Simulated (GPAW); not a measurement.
**1T-NiSSe monolayer: work function by functional and basis**

Wanted: work functions and dipole of 1T-NiSSe monolayer, with the cost of each level.

Main program and level: GPAW 26.7.0; GPAW, PAW setups; layer in a repeated cell with vacuum, relaxation of atoms and in-plane cell, in the first sound run; inputs show where later runs differ.

## Step 1: The starting structure

The cell holds 3 atoms: 1 Se, 1 Ni and 1 S. Its edges and angles: a = 3.450 Å, b = 3.450 Å, c = 16.121 Å, α = 90.0°, β = 90.0°, γ = 120.0°. Vacuum lies along c.

## Step 2: Relaxing the atoms

Forces are removed first; all later runs use this geometry.

run.py reads:

```python
import json
import numpy as np
from ase import Atoms
from ase.filters import FrechetCellFilter
from ase.optimize import BFGS
from gpaw import GPAW, PW

slab = Atoms(
    ['Se', 'Ni', 'S'],
    positions=[
        [1.72500, 0.99593, 7.00000],
        [0.00000, 0.00000, 8.22041],
        [-0.00000, 1.99186, 9.12102]],
    cell=[[3.45, 0.0, 0.0], [-1.725, 2.98779, 0.0], [0.0, 0.0, 16.121]],
    pbc=[True, True, True])

slab.calc = GPAW(mode=PW(600), xc='PBE', kpts={'size': (9, 9, 1), 'gamma': True},
                 occupations={'name': 'fermi-dirac', 'width': 0.05}, nbands='160%',
                 convergence={'density': 1e-05}, maxiter=200,
                 symmetry={'tolerance': 1e-3}, txt='slab.txt')
result = {}
# The in-plane cell is free; stress needs a cell that repeats along all three vectors
path = []
opt = BFGS(FrechetCellFilter(slab, mask=[1, 1, 0, 0, 0, 1]), maxstep=0.2)
opt.attach(lambda: path.append((slab.get_potential_energy(), slab.positions.tolist(), slab.get_forces().tolist())))
result['relaxed'] = bool(opt.run(fmax=0.02, steps=45))
result['path'] = path
result['cell'] = slab.cell.tolist()
print('in-plane lattice', slab.cell.cellpar().round(4)[[0, 1, 5]])
energy = slab.get_potential_energy()
fermi = slab.calc.get_fermi_level()
v = slab.calc.get_electrostatic_potential().mean((0, 1)) - fermi
n = slab.calc.get_pseudo_density().mean((0, 1))
L = slab.cell[2, 2]
z = np.arange(len(v)) * L / len(v)
low, high = slab.positions[:, 2].min(), slab.positions[:, 2].max()
below, above = np.interp([low - 4.8, high + 4.8], z, v)
slopes = [np.interp(x, z, np.gradient(v, z)) for x in (low - 4.8, high + 4.8)]
eps = np.array([[slab.calc.get_eigenvalues(k, s) for k in range(len(slab.calc.get_ibz_k_points()))]
                for s in range(slab.calc.get_number_of_spins())]) - fermi
top, bottom = eps[eps < 0].max(), eps[eps > 0].min()
dipole = slab.get_dipole_moment()[2]
print(f'energy {energy:.4f} eV, Fermi level {fermi:.4f} eV, dipole {dipole:.5f} e A')
print(f'potential 4.8 A off the faces, from the Fermi level: lower {below:.4f} eV, upper {above:.4f} eV')
print(f'slope of the potential there: lower {slopes[0]:.5f}, upper {slopes[1]:.5f} eV/A')
print(f'nearest levels on the mesh: {top:.4f} and {bottom:.4f} eV')
print('magnetic moment', round(slab.get_magnetic_moment(), 3))
result.update(energy=energy, fermi=fermi, dipole=dipole, below=below, above=above, slopes=slopes, edges=[top, bottom],
              z=z.tolist(), v=v.tolist(), n=n.tolist(), positions=slab.positions.tolist(),
              forces=slab.get_forces(apply_constraint=False).tolist(), moments=slab.get_magnetic_moments().tolist())
json.dump(result, open('result.json', 'w'))
```

Launch:

```bash
OMP_NUM_THREADS=1 OPENBLAS_NUM_THREADS=1 python run.py
```

Log:

```text
Step          Energy          fmax
BFGS:    0      -15.231366        2.410542
BFGS:    1      -15.368024        1.772952
BFGS:    2      -15.519446        0.351207
BFGS:    3      -15.525160        0.254054
BFGS:    4      -15.531927        0.296105
BFGS:    5      -15.539732        0.265979
BFGS:    6      -15.545250        0.154705
BFGS:    7      -15.547037        0.094632
BFGS:    8      -15.547402        0.066756
BFGS:    9      -15.547532        0.033684
BFGS:   10      -15.547566        0.009189
in-plane lattice [  3.4467   3.4467 120.    ]
energy -15.5469 eV, Fermi level -1.4553 eV, dipole -0.05861 e A
potential 4.8 A off the faces, from the Fermi level: lower 5.1197 eV, upper 5.3820 eV
slope of the potential there: lower -0.06416, upper -0.06389 eV/A
nearest levels on the mesh: -0.1551 and 0.2297 eV
magnetic moment 0.0
```

The job ended after 4 min (1 thread of Arm Neoverse V2, shared host; peak memory 0.35 GiB).

This run has no spin polarisation, although Ni can carry a moment.

Numbers from this step:

| Quantity | Value |
| --- | --- |
| dipole along the normal | -0.05861 e·Å |
| levels nearest the Fermi level on the mesh | -0.1551, 0.2297 eV from the Fermi level |

Electrostatic potential energy of an electron (without an applied field's), less the Fermi level, planar mean against z:

z (Å), electrostatic potential energy of an electron (without an applied field's), less the Fermi level, planar mean (eV) and a bar from the least value:
```
      0.0        5.3 ##############################
      0.5        5.2 ##############################
      1.0        5.2 ##############################
      1.5        5.2 ##############################
      2.0        5.1 ##############################
      2.5        5.1 #############################
      3.0        5.1 #############################
      3.5        5.0 #############################
      4.0        5.0 #############################
      4.5        4.9 #############################
      5.0        4.7 #############################
      5.5        4.0 ############################
      6.0        1.1 ########################
      6.5       -9.5 ###########
      7.0      -17.8 
      7.5       -6.9 ##############
      8.0       -9.0 ###########
      8.5       -7.8 #############
      9.0      -11.2 #########
      9.5      -12.0 #######
     10.0        0.7 ########################
     10.5        4.5 #############################
     11.0        5.3 ##############################
     11.5        5.5 ##############################
     12.0        5.5 ##############################
     12.5        5.5 ##############################
     13.0        5.5 ##############################
     13.5        5.4 ##############################
     14.0        5.4 ##############################
     14.5        5.4 ##############################
     15.0        5.3 ##############################
     15.5        5.3 ##############################
     16.0        5.3 ##############################
```

Pseudo valence density, planar mean against z:

```tsv
z (Å)	pseudo valence density, planar mean (e/Å³)
3.5	1.4e-4
4.0	5.5e-4
4.5	0.00226
5.0	0.00963
5.5	0.0421
6.0	0.165
6.5	0.345
7.0	0.283
7.5	0.523
8.0	1.75
8.5	1.19
9.0	0.481
9.5	0.360
10.0	0.220
10.5	0.0579
11.0	0.0123
11.5	0.00264
12.0	6.0e-4
12.5	1.4e-4
```

The relaxation lowered the energy of the cell by 0.317 eV (energies extrapolated to zero smearing; the optimiser's log prints free energies). The largest force left on a free atom is 0.0092 eV/Å.

## Step 3: Plane waves, PBE

The work function is the vacuum plateau of the electrostatic potential less the Fermi level; a dipole layer lets the two faces have plateaus of their own.

This step: GPAW, PAW setups; slab in vacuum (GPAW 26.7.0).

The cell differs from the one that the last finished run ended in (c 16.121 → 16.422 Å).

run.py, as its differences from that of step 2:

```diff
@@ -3,4 +3,2 @@
 from ase import Atoms
-from ase.filters import FrechetCellFilter
-from ase.optimize import BFGS
 from gpaw import GPAW, PW
@@ -10,21 +8,14 @@
     positions=[
-        [1.72500, 0.99593, 7.00000],
-        [0.00000, 0.00000, 8.22041],
-        [-0.00000, 1.99186, 9.12102]],
-    cell=[[3.45, 0.0, 0.0], [-1.725, 2.98779, 0.0], [0.0, 0.0, 16.121]],
-    pbc=[True, True, True])
+        [1.72335, 0.99498, 7.00000],
+        [0.00000, 0.00000, 8.28982],
+        [-0.00000, 1.98995, 9.42239]],
+    cell=[[3.4467, -0.0, 0.0], [-1.72335, 2.98493, 0.0], [0.0, 0.0, 16.4224]],
+    pbc=[True, True, False])
 
-slab.calc = GPAW(mode=PW(600), xc='PBE', kpts={'size': (9, 9, 1), 'gamma': True},
+slab.calc = GPAW(mode=PW(400), xc='PBE', kpts={'size': (9, 9, 1), 'gamma': True},
                  occupations={'name': 'fermi-dirac', 'width': 0.05}, nbands='160%',
                  convergence={'density': 1e-05}, maxiter=200,
+                 poissonsolver={'dipolelayer': 'xy'},
                  symmetry={'tolerance': 1e-3}, txt='slab.txt')
 result = {}
-# The in-plane cell is free; stress needs a cell that repeats along all three vectors
-path = []
-opt = BFGS(FrechetCellFilter(slab, mask=[1, 1, 0, 0, 0, 1]), maxstep=0.2)
-opt.attach(lambda: path.append((slab.get_potential_energy(), slab.positions.tolist(), slab.get_forces().tolist())))
-result['relaxed'] = bool(opt.run(fmax=0.02, steps=45))
-result['path'] = path
-result['cell'] = slab.cell.tolist()
-print('in-plane lattice', slab.cell.cellpar().round(4)[[0, 1, 5]])
 energy = slab.get_potential_energy()
```

Log:

```text
energy -15.4869 eV, Fermi level -1.5289 eV, dipole -0.04159 e A
potential 4.8 A off the faces, from the Fermi level: lower 4.8911 eV, upper 5.6234 eV
slope of the potential there: lower -0.00031, upper 0.00003 eV/A
nearest levels on the mesh: -0.1563 and 0.2310 eV
magnetic moment 0.0
```

Elapsed: 14 s, on 1 thread; peak memory 0.17 GiB.

This step gave:

| Quantity | Value |
| --- | --- |
| dipole along the normal | -0.04159 e·Å |
| levels nearest the Fermi level on the mesh | -0.1563, 0.2310 eV from the Fermi level |
| upper work function | 5.623 eV |
| lower work function | 4.891 eV |

Electrostatic potential energy of an electron (without an applied field's), less the Fermi level, planar mean against z:

```tsv
z (Å)	electrostatic potential energy of an electron (without an applied field's), less the Fermi level, planar mean (eV)
0.0	5.26
0.5	4.89
1.0	4.89
1.5	4.89
2.0	4.89
2.5	4.89
3.0	4.89
3.5	4.89
4.0	4.88
4.5	4.85
5.0	4.74
5.5	4.26
6.0	2.22
6.5	-5.79
7.0	-18.9
7.5	-8.51
8.0	-7.91
8.5	-8.81
9.0	-8.83
9.5	-14.9
10.0	-1.43
10.5	4.06
11.0	5.29
11.5	5.55
12.0	5.61
12.5	5.62
13.0	5.62
13.5	5.62
14.0	5.62
14.5	5.62
15.0	5.62
15.5	5.62
16.0	5.62
```

Pseudo valence density, planar mean against z:

z (Å), pseudo valence density, planar mean (e/Å³) and a bar:
```
        3       0.00 
        4       0.00 
        5       0.01 
        6       0.12 ###
        7       0.22 #####
        8       1.31 ##############################
        9       0.54 ############
       10       0.27 ######
       11       0.02 
       12       0.00 
       13       0.00
```

The potential is flat to 3.1e-4 eV/Å where it is read, so the vacuum is wide enough.

## Step 4: Self-consistent run: xc = "RPBE"

The same geometry under RPBE, to see how far the functional moves the levels against the vacuum.

run.py, as its differences from that of step 3:

```diff
@@ -14,3 +14,3 @@
 
-slab.calc = GPAW(mode=PW(400), xc='PBE', kpts={'size': (9, 9, 1), 'gamma': True},
+slab.calc = GPAW(mode=PW(400), xc='RPBE', kpts={'size': (9, 9, 1), 'gamma': True},
                  occupations={'name': 'fermi-dirac', 'width': 0.05}, nbands='160%',
```

Log:

```text
energy -14.3654 eV, Fermi level -1.4326 eV, dipole -0.04256 e A
potential 4.8 A off the faces, from the Fermi level: lower 4.7891 eV, upper 5.5386 eV
slope of the potential there: lower -0.00035, upper 0.00004 eV/A
nearest levels on the mesh: -0.1692 and 0.2446 eV
magnetic moment 0.0
```

Run time: 14 s. Hardware: 1 thread; peak memory 0.18 GiB.

This step gave:

| Item | Value |
| --- | --- |
| dipole along the normal | -0.04256 e·Å |
| levels nearest the Fermi level on the mesh | -0.1692, 0.2446 eV from the Fermi level |
| upper work function | 5.539 eV |
| lower work function | 4.789 eV |

Table of electrostatic potential energy of an electron (without an applied field's), less the Fermi level, planar mean by z:

```tsv
z (Å)	electrostatic potential energy of an electron (without an applied field's), less the Fermi level, planar mean (eV)
0.0	5.16
0.5	4.79
1.0	4.79
1.5	4.79
2.0	4.79
2.5	4.79
3.0	4.79
3.5	4.79
4.0	4.78
4.5	4.75
5.0	4.63
5.5	4.15
6.0	2.12
6.5	-5.89
7.0	-19.0
7.5	-8.63
8.0	-8.02
8.5	-8.91
9.0	-8.94
9.5	-15.0
10.0	-1.51
10.5	3.97
11.0	5.20
11.5	5.46
12.0	5.52
12.5	5.53
13.0	5.54
13.5	5.54
14.0	5.54
14.5	5.54
15.0	5.54
15.5	5.54
16.0	5.54
```

Pseudo valence density, planar mean against z:

```tsv
z (Å)	pseudo valence density, planar mean (e/Å³)
0.00	0
0.41	0
0.82	0
1.23	0
1.85	2.9e-6
2.26	5.4e-6
2.67	1.3e-5
3.08	3.7e-5
3.49	1.1e-4
3.90	3.2e-4
4.31	9.8e-4
4.72	0.00300
5.34	0.0177
5.75	0.0592
6.16	0.179
6.57	0.352
6.98	0.206
7.39	0.457
7.80	0.698
8.42	1.93
8.83	0.663
9.24	0.436
9.65	0.364
10.06	0.250
10.47	0.0887
10.88	0.0250
11.50	0.00373
11.91	0.00112
12.32	3.4e-4
12.73	1.1e-4
13.14	3.4e-5
13.55	1.1e-5
13.96	4.2e-6
14.37	2.2e-6
14.99	0
15.40	0
15.81	0
16.22	0
```

Force by atom:

```tsv
atom	x (eV/Å)	y (eV/Å)	z (eV/Å)	size
Se1	0.000	0.000	-0.249	0.249
Ni2	0.000	0.000	-0.011	0.011
S3	0.000	0.000	0.261	0.261
```

The upper face's work function is 5.539 eV, against 5.623 eV in the first plane-wave PBE run at this geometry.

## Step 5: Self-consistent run: xc = "vdW-DF2"

The same geometry under vdW-DF2, to see how far the functional moves the levels against the vacuum (the van der Waals functionals take revPBE setups).

run.py, as its differences from that of step 4:

```diff
@@ -14,3 +14,3 @@
 
-slab.calc = GPAW(mode=PW(400), xc='RPBE', kpts={'size': (9, 9, 1), 'gamma': True},
+slab.calc = GPAW(mode=PW(400), xc='vdW-DF2', kpts={'size': (9, 9, 1), 'gamma': True},
                  occupations={'name': 'fermi-dirac', 'width': 0.05}, nbands='160%',
```

Log:

```text
energy -162.5542 eV, Fermi level -1.8229 eV, dipole -0.04360 e A
potential 4.8 A off the faces, from the Fermi level: lower 5.2903 eV, upper 6.0581 eV
slope of the potential there: lower -0.00091, upper 0.00023 eV/A
nearest levels on the mesh: -0.1513 and 0.2155 eV
magnetic moment 0.0
```

Wall time 19 s (1 thread); peak memory 0.29 GiB.

This step gave:

```yaml
dipole_along_the_normal: -0.04360 e·Å
levels_nearest_the_fermi_level_on_the_mesh: -0.1513, 0.2155 eV from the Fermi level
upper_work_function: 6.058 eV
lower_work_function: 5.290 eV
```

The upper face's work function is 6.058 eV, against 5.623 eV in the first plane-wave PBE run at this geometry.

## Step 6: Self-consistent run: xc = "revPBE"

The same geometry under revPBE, to see how far the functional moves the levels against the vacuum.

run.py, as its differences from that of step 5:

```diff
@@ -14,3 +14,3 @@
 
-slab.calc = GPAW(mode=PW(400), xc='vdW-DF2', kpts={'size': (9, 9, 1), 'gamma': True},
+slab.calc = GPAW(mode=PW(400), xc='revPBE', kpts={'size': (9, 9, 1), 'gamma': True},
                  occupations={'name': 'fermi-dirac', 'width': 0.05}, nbands='160%',
```

Log:

```text
energy -14.5284 eV, Fermi level -1.4372 eV, dipole -0.04226 e A
potential 4.8 A off the faces, from the Fermi level: lower 4.7861 eV, upper 5.5302 eV
slope of the potential there: lower -0.00034, upper 0.00004 eV/A
nearest levels on the mesh: -0.1673 and 0.2435 eV
magnetic moment 0.0
```

It took 14 s on 1 thread; peak memory 0.17 GiB.

This step gave:

```
dipole along the normal                    : -0.04226 e·Å
levels nearest the Fermi level on the mesh : -0.1673, 0.2435 eV from the Fermi level
upper work function                        : 5.530 eV
lower work function                        : 4.786 eV
```

Electrostatic potential energy of an electron (without an applied field's), less the Fermi level, planar mean against z:

z (Å), electrostatic potential energy of an electron (without an applied field's), less the Fermi level, planar mean (eV) and a bar from the least value:
```
        0        5.2 ##############################
        1        4.8 #############################
        2        4.8 #############################
        3        4.8 #############################
        4        4.8 #############################
        5        4.6 #############################
        6        2.1 ##########################
        7      -19.0 
        8       -8.0 #############
        9       -8.9 ############
       10       -1.5 #####################
       11        5.2 ##############################
       12        5.5 ##############################
       13        5.5 ##############################
       14        5.5 ##############################
       15        5.5 ##############################
       16        5.5 ##############################
```

The upper face's work function is 5.530 eV, against 5.623 eV in the first plane-wave PBE run at this geometry.

## Step 7: OptPBE vdW: xc = "optPBE-vdW"

The same geometry under optPBE-vdW, to see how far the functional moves the levels against the vacuum (the van der Waals functionals take revPBE setups).

run.py, as its differences from that of step 6:

```diff
@@ -14,3 +14,3 @@
 
-slab.calc = GPAW(mode=PW(400), xc='revPBE', kpts={'size': (9, 9, 1), 'gamma': True},
+slab.calc = GPAW(mode=PW(400), xc='optPBE-vdW', kpts={'size': (9, 9, 1), 'gamma': True},
                  occupations={'name': 'fermi-dirac', 'width': 0.05}, nbands='160%',
```

Log:

```text
energy -42.8902 eV, Fermi level -1.7137 eV, dipole -0.04212 e A
potential 4.8 A off the faces, from the Fermi level: lower 5.1332 eV, upper 5.8749 eV
slope of the potential there: lower -0.00042, upper 0.00007 eV/A
nearest levels on the mesh: -0.1481 and 0.2177 eV
magnetic moment 0.0
```

Elapsed: 20 s, on 1 thread; peak memory 0.29 GiB.

Numbers from this step:

```yaml
dipole_along_the_normal: -0.04212 e·Å
levels_nearest_the_fermi_level_on_the_mesh: -0.1481, 0.2177 eV from the Fermi level
upper_work_function: 5.875 eV
lower_work_function: 5.133 eV
```

The upper face's work function is 5.875 eV, against 5.623 eV in the first plane-wave PBE run at this geometry.

## Step 8: Self-consistent run: xc = "LDA"

The same geometry under LDA, to see how far the functional moves the levels against the vacuum.

run.py, as its differences from that of step 7:

```diff
@@ -14,3 +14,3 @@
 
-slab.calc = GPAW(mode=PW(400), xc='optPBE-vdW', kpts={'size': (9, 9, 1), 'gamma': True},
+slab.calc = GPAW(mode=PW(400), xc='LDA', kpts={'size': (9, 9, 1), 'gamma': True},
                  occupations={'name': 'fermi-dirac', 'width': 0.05}, nbands='160%',
```

Log:

```text
energy -17.8151 eV, Fermi level -1.7861 eV, dipole -0.03892 e A
potential 4.8 A off the faces, from the Fermi level: lower 5.1548 eV, upper 5.8403 eV
slope of the potential there: lower -0.00028, upper 0.00002 eV/A
nearest levels on the mesh: -0.1267 and 0.2000 eV
magnetic moment 0.0
```

The job ended after 13 s (1 thread; peak memory 0.17 GiB).

Numbers from this step:

```yaml
dipole_along_the_normal: -0.03892 e·Å
levels_nearest_the_fermi_level_on_the_mesh: -0.1267, 0.2000 eV from the Fermi level
upper_work_function: 5.840 eV
lower_work_function: 5.155 eV
```

The electrostatic potential energy of an electron (without an applied field's), less the Fermi level, planar mean by z:

z (Å), electrostatic potential energy of an electron (without an applied field's), less the Fermi level, planar mean (eV) and a bar from the least value:
```
        0        5.5 ##############################
        1        5.2 #############################
        2        5.2 #############################
        3        5.2 #############################
        4        5.1 #############################
        5        5.0 #############################
        6        2.5 ##########################
        7      -18.6 
        8       -7.5 ##############
        9       -8.5 ############
       10       -1.2 #####################
       11        5.5 ##############################
       12        5.8 ##############################
       13        5.8 ##############################
       14        5.8 ##############################
       15        5.8 ##############################
       16        5.8 ##############################
```

The upper face's work function is 5.840 eV, against 5.623 eV in the first plane-wave PBE run at this geometry.

## Step 9: Real-space grid: mode = "fd"

A real-space grid is a second complete basis, so it checks the plane-wave result.

run.py, as its differences from that of step 8:

```diff
@@ -3,3 +3,3 @@
 from ase import Atoms
-from gpaw import GPAW, PW
+from gpaw import GPAW
 
@@ -14,3 +14,3 @@
 
-slab.calc = GPAW(mode=PW(400), xc='LDA', kpts={'size': (9, 9, 1), 'gamma': True},
+slab.calc = GPAW(mode='fd', h=0.18, xc='PBE', kpts={'size': (9, 9, 1), 'gamma': True},
                  occupations={'name': 'fermi-dirac', 'width': 0.05}, nbands='160%',
```

Log:

```text
energy -15.5051 eV, Fermi level -5.2568 eV, dipole -0.04158 e A
potential 4.8 A off the faces, from the Fermi level: lower 4.8911 eV, upper 5.6224 eV
slope of the potential there: lower -0.00022, upper 0.00010 eV/A
nearest levels on the mesh: -0.1552 and 0.2297 eV
magnetic moment 0.0
```

Wall time 47 s (1 thread); peak memory 0.34 GiB.

Numbers from this step:

- dipole along the normal: -0.04158 e·Å
- levels nearest the Fermi level on the mesh: -0.1552, 0.2297 eV from the Fermi level
- upper work function: 5.622 eV
- lower work function: 4.891 eV

The upper face's work function is 5.622 eV, against 5.623 eV in the first plane-wave PBE run at this geometry.

[end of part 1 of 2]

[Logs are printed without paths, hosts, clocks, repeated set-up lines and the standing remarks that a program may print on its own settings, such as how far it seeks lower states.]

[Hosts, paths, dates, database ids (printed as entryN), source tags and the programs' standing remarks are cut or masked in the printed files.]
